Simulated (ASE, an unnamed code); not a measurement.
# What went wrong? random fluorite-type alloy of CaF2 and CdF2 (96 atoms)

Program: the unnamed code. The cell: 12 Ca, 64 F and 20 Cd.

Input file input.yaml:

```yaml
crystal:
  lattice:
    - [10.8348, 0.0, 0.0]
    - [0.0, 10.8348, 0.0]
    - [0.0, 0.0, 10.8348]
  atoms:
    - { symbol: Ca, position: [0.99782, 0.99576, 0.99432] }
    - { symbol: F, position: [0.12146, 0.12204, 0.12146] }
    - { symbol: F, position: [0.36887, 0.37628, 0.37204] }
    - { symbol: Cd, position: [0.99101, 0.24029, 0.23872] }
    - { symbol: F, position: [0.14026, 0.37775, 0.38031] }
    - { symbol: F, position: [0.36469, 0.1243, 0.1468] }
    - { symbol: Ca, position: [0.25046, 0.00271, 0.24392] }
    - { symbol: F, position: [0.39048, 0.12812, 0.36241] }
    - { symbol: F, position: [0.1203, 0.38624, 0.12994] }
    - { symbol: Ca, position: [0.25602, 0.24724, 0.98736] }
    - { symbol: F, position: [0.36764, 0.36022, 0.12773] }
    - { symbol: F, position: [0.11477, 0.11485, 0.37954] }
    - { symbol: Cd, position: [0.0058, 0.01061, 0.50084] }
    - { symbol: F, position: [0.13189, 0.12792, 0.6275] }
    - { symbol: F, position: [0.36178, 0.36516, 0.88162] }
    - { symbol: Cd, position: [0.00691, 0.24077, 0.76366] }
    - { symbol: F, position: [0.11571, 0.36646, 0.87479] }
    - { symbol: F, position: [0.37135, 0.11471, 0.62486] }
    [... 72 atom lines left out ...]
    - { symbol: Ca, position: [0.75948, 0.50501, 0.75306] }
    - { symbol: F, position: [0.86931, 0.62684, 0.88035] }
    - { symbol: F, position: [0.62566, 0.88562, 0.61244] }
    - { symbol: Ca, position: [0.75457, 0.7508, 0.49059] }
    - { symbol: F, position: [0.87036, 0.87526, 0.62238] }
    - { symbol: F, position: [0.62962, 0.61923, 0.87473] }
kpoints:
  mp_grid: { grid: [1, 1, 1] }
hamiltonian:
  xc: pbe
scf:
  occupations: { method: fixed }
  max_iter: 80
output:
  forces: true
magnetization:
  spin_polarized: 2.5
```

On the command line:

```
dft run input.yaml --threads 8 --pin off --max-ram 15872MiB --backend cpu --events-out ev --progress --plain --runs-dir out
```

The log of the run:

```text
Error: YAML parse error: error: line 113 column 19: invalid boolean (strict mode expects true/false)
   --> <input>:113:19
    |
111 |   forces: true
112 | magnetization:
113 |   spin_polarized: 2.5
    |                   ^ invalid boolean (strict mode expects true/false)
```

Run time: 0.02 s. Hardware: 8 threads of Arm Neoverse V1, shared host; peak memory 0.15 GiB.

Q: Name the fault and the fix.

A value that the key doesn't take: magnetization.spin_polarized = 2.5.

The fix is to take out magnetization.spin_polarized.

The program refused it before any cycle.

[Logs are printed without paths, hosts, clocks, repeated set-up lines and the standing remarks that a program may print on its own settings, such as how far it seeks lower states.]

[Hosts, paths, dates, database ids (printed as entryN), source tags and the programs' standing remarks are cut or masked in the printed files.]
